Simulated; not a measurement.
# One crystal, many levels of theory: Si2MoN4 (MoSi2N4 type monolayer)

Which level of theory is worth its cost for the gap of Si2MoN4 (MoSi2N4 type monolayer)?

Main program and level: unnamed code; density functionals, hybrids and G0W0, plane waves, PAW.

**1. Set-up**

The cell holds 7 atoms: 1 Mo, 4 N and 2 Si. Its edges and angles: a = 2.878 Å, b = 2.878 Å, c = 37.100 Å, α = 90.0°, β = 90.0°, γ = 120.0°. Vacuum lies along c.

The structure was relaxed with PBEsol-D3(BJ). At the settings of the band run the largest force is still 0.09 eV/Å. The runs that relaxed it are not among those shown. The default PAW set here is soft_2. Its files were made with PBE. The Coulomb interaction is cut off across the vacuum.

**2. PBEsol on the 9×9×1 mesh**

Levels along a band path, at the cheap level, show where the edges lie and whether the meshes to come will hold them.

This step: DFT, PBEsol, plane waves, PAW.

input.yaml reads:

```yaml
crystal:
  lattice:
    - [2.8779880095, 0.0, 0.0]
    - [-1.4389940048, 2.492410728, 0.0]
    - [0.0, 0.0, 37.1]
  atoms:
    - { symbol: Mo, position: [0.0, 0.0, 0.5] }
    - { symbol: "N", position: [0.3333333333, 0.6666666667, 0.5332616174] }
    - { symbol: "N", position: [0.3333333333, 0.6666666667, 0.4667383826] }
    - { symbol: Si, position: [0.3333333333, 0.6666666667, 0.5800330166] }
    - { symbol: Si, position: [0.3333333333, 0.6666666667, 0.4199669834] }
    - { symbol: "N", position: [0.6666666667, 0.3333333333, 0.593829207] }
    - { symbol: "N", position: [0.6666666667, 0.3333333333, 0.406170793] }
  periodic: [true, true, false]
kpoints:
  mp_grid: { grid: [9, 9, 1] }
  band_path:
    path:
      - [0, 0, 0]
      - [0.5, 0, 0]
      - [0.3333333333333, 0.3333333333333, 0]
      - [0, 0, 0]
    npoints: 10
hamiltonian:
  xc: pbesol
scf:
  occupations: { method: fermi_dirac, width: 0.02 }
  n_extra_bands: 6
output:
  eigenvalues: true
  forces: true
  stress: true
  write_density: true
  write_potential: true
  elf: true
  volumetric_format: npy
```

Run with:

```sh
> dft run input.yaml --threads 4 --pin off --max-ram 17510MiB --backend cpu --events-out ev --progress --plain --runs-dir out
```

Numbers of over 12 decimals in the logs are rounded to 6 here.

What it wrote:

```text
scf.n_extra_bands = 6 over 21 filled bands (N_el = 42.0): the run solves 27 bands
Engine: dft, aarch64-unknown-linux-gnu
Pseudopotentials: kind: paw
Pseudopotential: Mo, paw, valence charge 14, recommended cutoff 420 eV (normal), Mo.paw
Pseudopotential: N, paw, valence charge 5, recommended cutoff 420 eV (normal), N.paw
Pseudopotential: Si, paw, valence charge 4, recommended cutoff 420 eV (normal), Si.paw
Functional definition: PBEsol
  exchange = pbesol_x
  correlation = pbesol_c
Crystal: 7 atoms, lattice volume = 266.123 Å³
Basis set: ecut = 420 eV, 5223 PW (Γ), exchange–correlation on 40×40×500 points (8 copies of the dense FFT grid, shifted against one another)
Bands: 27, of which v1, the nominal top of the filled ones, is band 21 counted from 1 (20 counted from 0)
Symmetry: 12 space group operations
Space group: P-6m2 (ITA 187), of the structure as read, at distance tolerance 6.4e-5 Å
k-points: 12 of 81 (time reversal used)
Non-local potential: Mo, projectors of the file, l = 0: 3, l = 1: 2, l = 2: 2, l = 3: 1
Non-local potential: N, projectors of the file, l = 0: 2, l = 1: 2, l = 2: 1
Non-local potential: Si, projectors of the file, l = 0: 2, l = 1: 2, l = 2: 2
PAW form: soft (Blöchl's): semilocal exchange-correlation on the pseudo side does not see the compensation charge
PAW frozen core: Mo, regenerated for the run's functional, and the local potential with it (the file was generated under x = pbe(κ = 0.804, μ = 0.219515), c = pbe(β = 0.066725))
PAW frozen core: N, regenerated for the run's functional, and the local potential with it (the file was generated under x = pbe(κ = 0.804, μ = 0.219515), c = pbe(β = 0.066725))
PAW frozen core: Si, regenerated for the run's functional, and the local potential with it (the file was generated under x = pbe(κ = 0.804, μ = 0.219515), c = pbe(β = 0.066725))
PAW one-centre angular grid: Mo, 590 points (default); XC on 64 Gauss nodes
PAW one-centre angular grid: N, 110 points (default); XC on 64 Gauss nodes
PAW one-centre angular grid: Si, 110 points (default); XC on 64 Gauss nodes
Initial density: superposition of atomic densities (neutral atoms: chi_scale 0, normalization atom), corrected by the library's trained network
Initial wavefunctions: pseudopotential atomic-orbital guess
Functional: x = pbesol(κ = 0.804, μ = 0.123457), c = pbesol(β = 0.046)
SCF iter   1: F=—  HF=-7661.911880 eV  |F-HF|=—  |Δ(HF+E_count)|=         —  Δρ=6.81e-3  dr2=1.07e-1  ethr=1.77e-3  ⟨swp⟩=15.5  Hψ=2994  notcnv=0
preconditioner: auto → Resta (q_TF=auto, 2.006 Å⁻¹)  ε∞=2.3  [insulator: Δε(μ)=1.803 eV  Ē_g=11.518 eV  σ=0.020 eV  W_gap=1.00  n_scr=22 (ndim 8)  ℏωp=13.3 eV  f_vac=0.722  D(μ)=0.00/eV (n_scr^D=0)  ε∞_Penn≈2.3  vacuum switching on, ρ_ref=9.6e-3 e/Å³]
SCF iter   2: F=—  HF=-7661.888611 eV  |F-HF|=—  |Δ(HF+E_count)|=   2.33e-2  Δρ=2.45e-3  dr2=1.53e-2  ethr=2.54e-4  ⟨swp⟩=3.5  Hψ=884  notcnv=0  defer=22
SCF iter   3: F=—  HF=-7661.888694 eV  |F-HF|=—  |Δ(HF+E_count)|=   8.22e-5  Δρ=1.50e-3  dr2=6.11e-3  ethr=3.65e-5  ⟨swp⟩=3.6  Hψ=817  notcnv=0  defer=22
SCF iter   4: F=—  HF=-7661.888549 eV  |F-HF|=—  |Δ(HF+E_count)|=   1.44e-4  Δρ=6.68e-4  dr2=7.50e-4  ethr=1.45e-5  ⟨swp⟩=2.6  Hψ=503  notcnv=0  defer=22
SCF iter   5: F=—  HF=-7661.889095 eV  |F-HF|=—  |Δ(HF+E_count)|=   5.46e-4  Δρ=1.85e-4  dr2=1.10e-4  ethr=1.79e-6  ⟨swp⟩=3.2  Hψ=694  notcnv=0  defer=22
SCF iter   6: F=—  HF=-7661.889100 eV  |F-HF|=—  |Δ(HF+E_count)|=   4.77e-6  Δρ=5.97e-5  dr2=9.98e-6  ethr=2.63e-7  ⟨swp⟩=3.8  Hψ=734  notcnv=0  defer=22
SCF iter   7: F=—  HF=-7661.889118 eV  |F-HF|=—  |Δ(HF+E_count)|=   1.84e-5  Δρ=1.68e-5  dr2=1.27e-6  ethr=2.38e-8  ⟨swp⟩=3.5  Hψ=724  notcnv=0  defer=22
SCF iter   8: F=-7661.889119 eV  HF=-7661.889119 eV  |F-HF|=4.40e-9  |Δ(HF+E_count)|=   7.44e-7  Δρ=5.24e-6  dr2=7.72e-8  ethr=2.38e-10  ⟨swp⟩=26.9  Hψ=4489  notcnv=0
SCF 1 converged in 8 iterations: F = -7661.889119 eV  dr2 = 7.72e-8
[...]
NSCF: frozen V_eff on 31 k-points
WARN: The output density's exchange-correlation potential varies sharply where the density is thin. Do not read a vacuum level from v_tot or v_xc, or from such a field of the output density. On a cell that repeats whose density bears no net charge and no dipole along the vacuum's axis use v_es (v_loc + v_h of the components); under efield.dipole_correction with no amplitude use v_es + v_field, which holds any externa [...]
SCF converged after 8 iterations
Free energy (F): -7661.889119 eV
Harris-Foulkes:  -7661.889119 eV  (|F-HF|=4.40e-9)
Internal energy: -7661.889119 eV  (E = F + TS)
E sigma→0 (E₀):  -7661.889119 eV
Fermi energy:    -4.531934 eV
--- Per-component energies (eV) ---
  E_band       = -818.518652
  E_kinetic    = 1066.144828
  E_local      = -150354.076475  (includes V_loc(G=0)·N_el)
  E_nonlocal   = 374.764536
  E_hartree    = 74478.279932
  E_xc         = -536.059775
  E_vxc        = -634.396328  (∫ρ·V_xc dr)
  E_paw        = -4632.484822  (= ΣΔE_a)
  E_vpaw       = -227.534782  (= ΣTr[D̂ρ^β])
  E_aug_tail   = 0.000475  (compensation charges beyond the density's cutoff)
  E_ewald      = 71941.157365
  E_core_change = 0.384816  (= ΣΔE_core)
  E_smearing   = -0.000000  (= −TS)
  E_closure    = -0.000000  (closes the sum)
  Σ components = -7661.889119   (vs F -7661.889119, Δ=0.00e0)
--- Forces (eV/Å), atoms counted from 1 ---
  atom   1  Mo    -0.00000000     0.00000000     0.00000000
  atom   2  N     -0.00000000    -0.00000000     0.02007327
  atom   3  N     -0.00000000    -0.00000000    -0.02007327
  atom   4  Si    -0.00000000     0.00000000     0.08695196
  atom   5  Si    -0.00000000     0.00000000    -0.08695196
  atom   6  N      0.00000000    -0.00000000     0.03737388
  atom   7  N      0.00000000     0.00000000    -0.03737388
  max |Σ_I F_I| component: 6.11e-16 eV/Å
--- 2D stress c σ (N/m, compression-positive) ---
        3.289716       0.000000       0.000000
        0.000000       3.289716       0.000000
        0.000000       0.000000       0.000000
  P = ½ c Tr σ = 3.2897 N/m
--- Band table (eV; the first three rows and the last of 12) ---
  k-point 0: bands = [... 17 lower, -8.0686, -8.0686, -7.8030, -5.4148, -2.5558, -2.5558, -2.2547, -2.2547, ... 2 higher]
  k-point 1: bands = [... 17 lower, -8.3346, -8.3057, -7.5960, -5.6827, -2.7314, -2.6009, -2.3271, -1.9198, ... 2 higher]
  k-point 2: bands = [... 17 lower, -8.7366, -8.6512, -7.7292, -6.4327, -2.6590, -2.6450, -2.0428, -1.2105, ... 2 higher]
  k-point 11: bands = [... 17 lower, -8.5227, -8.0722, -7.7003, -5.7800, -3.6352, -1.2162, -0.3806, -0.2493, ... 2 higher]
```

Wall time 7.8 s (4 threads of Arm Neoverse V1, shared host); peak memory 0.57 GiB.

This step gave:

| Quantity | Value |
| --- | --- |
| filled bands | 21 |
| gap | 1.780 eV |
| valence top at | Γ |
| conduction bottom at | K |
| least direct gap | 2.145 eV |
| cell height | 37.1 Å |
| thickness between outer atoms | 6.962 Å |
| ionisation potential (top face) | 5.415 eV |
| electron affinity (top face) | 3.635 eV |

The gap is indirect, with the least direct gap 0.37 eV higher.

**3. PBEsol+SOC on the 9×9×1 mesh**

The many-body steps leave out spin-orbit coupling, so its effect is taken from a two-component run, with twice the bands.

This step: DFT, PBEsol with spin-orbit coupling, plane waves, PAW.

Edit input.yaml of step 2 so:

```diff
@@ -17,8 +17,4 @@
   band_path:
-    path:
-      - [0, 0, 0]
-      - [0.5, 0, 0]
-      - [0.3333333333333, 0.3333333333333, 0]
-      - [0, 0, 0]
-    npoints: 10
+    path: [[0.0, 0.0, 0.0], [0.5, 0.0, 0.0], [0.3333333333, 0.3333333333, 0.0]]
+    npoints: 1
 hamiltonian:
@@ -26,4 +22,7 @@
 scf:
-  occupations: { method: fermi_dirac, width: 0.02 }
-  n_extra_bands: 6
+  occupations: { method: fixed }
+  n_extra_bands: 12
+magnetization:
+  noncollinear: true
+  spin_orbit: true
 output:
```

What it wrote:

```text
[...]
non-collinear run that drives no moment, with spin-orbit: no starting moment large enough to seed its density (crystal.atoms[].spin), no starting occupations that ask for one, no magnetisation constraint and no magnetic field, so the semilocal B_xc is pinned to zero
Crystal: 7 atoms, lattice volume = 266.123 Å³
Basis set: ecut = 420 eV, 5223 PW (Γ), exchange–correlation on 40×40×500 points (8 copies of the dense FFT grid, shifted against one another)
Bands: 54, of which v1, the nominal top of the filled ones, is band 42 counted from 1 (41 counted from 0)
Symmetry: 12 space group operations + 12 with time reversal
[...]
k-points: 12 of 81 (time reversal used)
Projection manifold: j_resolved (fully-relativistic pseudo-atomic orbitals)
[...]
atom   3  N     -0.00000000     0.00000000    -0.02020019
  atom   4  Si    -0.00000000     0.00000000     0.08668104
  atom   5  Si    -0.00000000     0.00000000    -0.08668104
  atom   6  N      0.00000000     0.00000000     0.03736261
  atom   7  N     -0.00000000     0.00000000    -0.03736261
  max |Σ_I F_I| component: 6.57e-16 eV/Å
--- 2D stress c σ (N/m, compression-positive) ---
        3.285832       0.000000       0.000000
        0.000000       3.285832       0.000000
        0.000000       0.000000       0.000000
  P = ½ c Tr σ = 3.2858 N/m
--- Band table (eV; the first three rows and the last of 12) ---
  k-point 0: bands = [... 38 lower, -7.8041, -7.8041, -5.4152, -5.4152, -2.6053, -2.6053, -2.5152, -2.5152, ... 8 higher]
  k-point 1: bands = [... 38 lower, -7.5972, -7.5972, -5.6829, -5.6829, -2.7482, -2.7482, -2.5917, -2.5917, ... 8 higher]
  k-point 2: bands = [... 38 lower, -7.7299, -7.7299, -6.4324, -6.4324, -2.6979, -2.6979, -2.6123, -2.6123, ... 8 higher]
  k-point 11: bands = [... 38 lower, -7.7153, -7.6848, -5.8438, -5.7159, -3.6381, -3.6354, -1.3096, -1.1262, ... 8 higher]
[key lines of the parts left out:]
SCF converged after 11 iterations
Magnetization: |M| = 0.0000 μB,  M = (+0.0000, +0.0000, +0.0000) μB
Free energy (F): -7663.040285 eV
Fermi energy:    -5.415191 eV
```

It took 37 s on 4 threads; peak memory 1.6 GiB.

Numbers from this step:

- gap: 1.777 eV
- valence top at: Γ
- conduction bottom at: K
- least direct gap: 2.078 eV
- cell height: 37.1 Å
- thickness between outer atoms: 6.962 Å
- ionisation potential (top face): 5.415 eV
- electron affinity (top face): 3.638 eV

The gap is that of PBEsol.

**4. HSE06 on the 6×6×1 mesh**

The screened hybrid is the usual rung above semilocal functionals: a quarter of exact exchange, cut off beyond a few ångström.

This step: DFT, HSE06, plane waves, PAW.

Edit input.yaml of step 3 so:

```diff
@@ -15,3 +15,3 @@
 kpoints:
-  mp_grid: { grid: [9, 9, 1] }
+  mp_grid: { grid: [6, 6, 1] }
   band_path:
@@ -20,16 +20,7 @@
 hamiltonian:
-  xc: pbesol
+  xc: hse06
 scf:
   occupations: { method: fixed }
-  n_extra_bands: 12
-magnetization:
-  noncollinear: true
-  spin_orbit: true
+  n_extra_bands: 6
 output:
   eigenvalues: true
-  forces: true
-  stress: true
-  write_density: true
-  write_potential: true
-  elf: true
-  volumetric_format: npy
```

What it wrote:

```text
[...]
davidson cushion auto → on  (no smearing: the cushion is to keep the highest requested band from converging to the state above it; pin scf.eigensolver.cushion to override)
Crystal: 7 atoms, lattice volume = 266.123 Å³
Basis set: ecut = 420 eV, 5223 PW (Γ)
Bands: 27, of which v1, the nominal top of the filled ones, is band 21 counted from 1 (20 counted from 0)
[... 1 set-up line as in the run before ...]
[...]
k-points: 7 of 36 (time reversal used)
[...]
k-point 0: bands = [... 17 lower, -8.8589, -8.8589, -8.6935, -5.9363, -2.1694, -2.1694, -1.7098, -1.7098, ... 2 higher]
  k-point 1: bands = [... 17 lower, -9.3910, -9.3818, -8.5326, -6.6292, -2.3533, -2.2714, -1.6717, -0.9743, ... 2 higher]
  k-point 2: bands = [... 17 lower, -9.6455, -8.8026, -8.5420, -7.3656, -2.1674, -2.1275, -1.6796, -0.6151, ... 2 higher]
  k-point 6: bands = [... 17 lower, -9.4145, -9.0501, -8.6105, -6.2348, -3.5871, -0.6811, 0.3110, 0.5182, ... 2 higher]
  the weakly bound empty levels are not read free of the cell's end (exact_exchange)
[key lines of the parts left out:]
Free energy (F): -7772.897071 eV
Fermi energy:    -5.936257 eV
```

Wall time 50 s (4 threads); peak memory 3.3 GiB.

Numbers from this step:

```
gap                             : 2.349 eV
valence top at                  : Γ
conduction bottom at            : K
least direct gap                : 2.648 eV
ionisation potential (top face) : 5.936 eV
electron affinity (top face)    : 3.587 eV
```

The gap stands +0.57 eV against PBEsol.

**5. G0W0@PBEsol, 6×6×1 mesh, 182 empty bands, screening to 45 eV**

Now the one-shot GW correction: screening in the RPA, then the self-energy of the levels asked for.

This step: G0W0 on PBEsol, plane waves, PAW.

Edit input.yaml of step 4 so:

```diff
@@ -16,11 +16,12 @@
   mp_grid: { grid: [6, 6, 1] }
-  band_path:
-    path: [[0.0, 0.0, 0.0], [0.5, 0.0, 0.0], [0.3333333333, 0.3333333333, 0.0]]
-    npoints: 1
 hamiltonian:
-  xc: hse06
+  xc: pbesol
 scf:
   occupations: { method: fixed }
-  n_extra_bands: 6
-output:
-  eigenvalues: true
+  convergence: { dr2_threshold: 1.0e-10 }
+gw:
+  n_empty_bands: 182
+  ecut_chi: 45.0
+  qp_bands: [v2, c2]
+  qp_kpoints: band_edges
+  screening: { model: contour_deformation }
```

What it wrote:

```text
[...]
Crystal: 7 atoms, lattice volume = 266.123 Å³
Basis set: ecut = 420 eV, 5223 PW (Γ)
Bands: 28, of which v1, the nominal top of the filled ones, is band 21 counted from 1 (20 counted from 0)
[... 1 set-up line as in the run before ...]
[...]
k-points: 7 of 36 (time reversal used)
[...]
1    23     -2.6409   -15.4213    -3.7400   -20.5290  0.7569    -1.2154    -1.2732  root
[...]
6    20     -7.7009   -21.0126     3.4516   -17.2408  0.7606    -8.0234    -8.0211  root
     6    21     -5.7809   -20.9196     1.3614   -20.0262  0.7647    -5.3156    -5.3128  root
     6    22     -3.6385   -17.1415    -3.1051   -21.5736  0.7601    -2.2654    -2.3116  root
     6    23     -1.2169   -15.9563    -4.9089   -22.2234  0.7346     0.2253     0.1413  root
[key lines of the parts left out:]
SCF converged after 10 iterations
Free energy (F): -7661.887118 eV
Fermi energy:    -5.417804 eV
```

Elapsed: 57 s, on 4 threads; peak memory 1.5 GiB; 3.6 min of CPU time.

Numbers from this step:

```yaml
bands_summed: 203
plane_waves_in_the_screening_matrix: 203
g0w0_gap_on_the_mesh: 2.704 eV
k_of_the_valence_top: 0, 0, 0
k_of_the_conduction_bottom: 0.3333, 0.3333, 0
starting_gap_on_the_mesh: 1.779 eV
least_direct_g0w0_gap_on_the_computed_points: 3.001 eV
```

The gap on the mesh goes from 1.78 eV to 2.70 eV, a correction of +0.92 eV. Between the two edge states, bare exchange in place of the xc potential would open the gap by 5.46 eV, and correlation takes back 4.53 eV.

**6. All levels together**

Times are wall times on 4 threads of Arm Neoverse V1, shared host, good to a factor of about two. G0W0 rows are gaps on the mesh, lowered by the amount that the mesh misses the start's edges, a rough step that assumes the same correction there, and left as they are where G0W0 moved an edge. Each GW time includes its own self-consistent start, and the row with a band path holds that path's cost.

```tsv
level	mesh	empty bands, cutoff	gap (eV)	least direct gap (eV)	time
PBEsol	9×9×1	-	1.78	2.14	7.8 s
PBEsol+SOC	9×9×1	-	1.78	2.08	37 s
HSE06	6×6×1	-	2.35	2.65	50 s
G0W0@PBEsol	6×6×1	182, 45 eV	2.70	-	57 s
```

**7. Results**

- PBEsol: 1.78 eV
- PBEsol+SOC: 1.78 eV
- HSE06: 2.35 eV
- G0W0@PBEsol: 2.70 eV (203 bands)
- how G0W0 is read: gap on the mesh, lowered by the amount that the mesh misses the start's edges, a rough step that assumes the same correction there
- known limits: not at the basis limit; coarse mesh for a sheet; no spin-orbit coupling

**Reading.** No functional comes within 0.25 eV of G0W0@PBEsol. Of the functionals, HSE06 lies nearest G0W0@PBEsol (−0.35 eV). Spin-orbit coupling changes the PBEsol gap by −0.003 eV; only rows marked SOC hold it. Bands and cutoff are finite, so the gap is not at the basis limit. The miss can reach some tenths of an eV and take either sign; the mesh is an error of its own. The mesh in the plane is coarse for a sheet; gap and any exciton binding can still move on denser ones.

[Paths, hosts, dates, memory and timing lines, banners, echoed tables and standing remarks are left out of the program output.]

[Logs are printed without paths, hosts, clocks, repeated set-up lines and the standing remarks that a program may print on its own settings, such as how far it seeks lower states.]

[Runs of the session that timed out or met a known fault of the program may be left out.]

[Cells called generated may have been cut or substituted from an entry of the Crystallography Open Database or the Materials Project.]

[Hosts, paths, dates, database ids (printed as entryN), source tags and the programs' standing remarks are cut or masked in the printed files.]
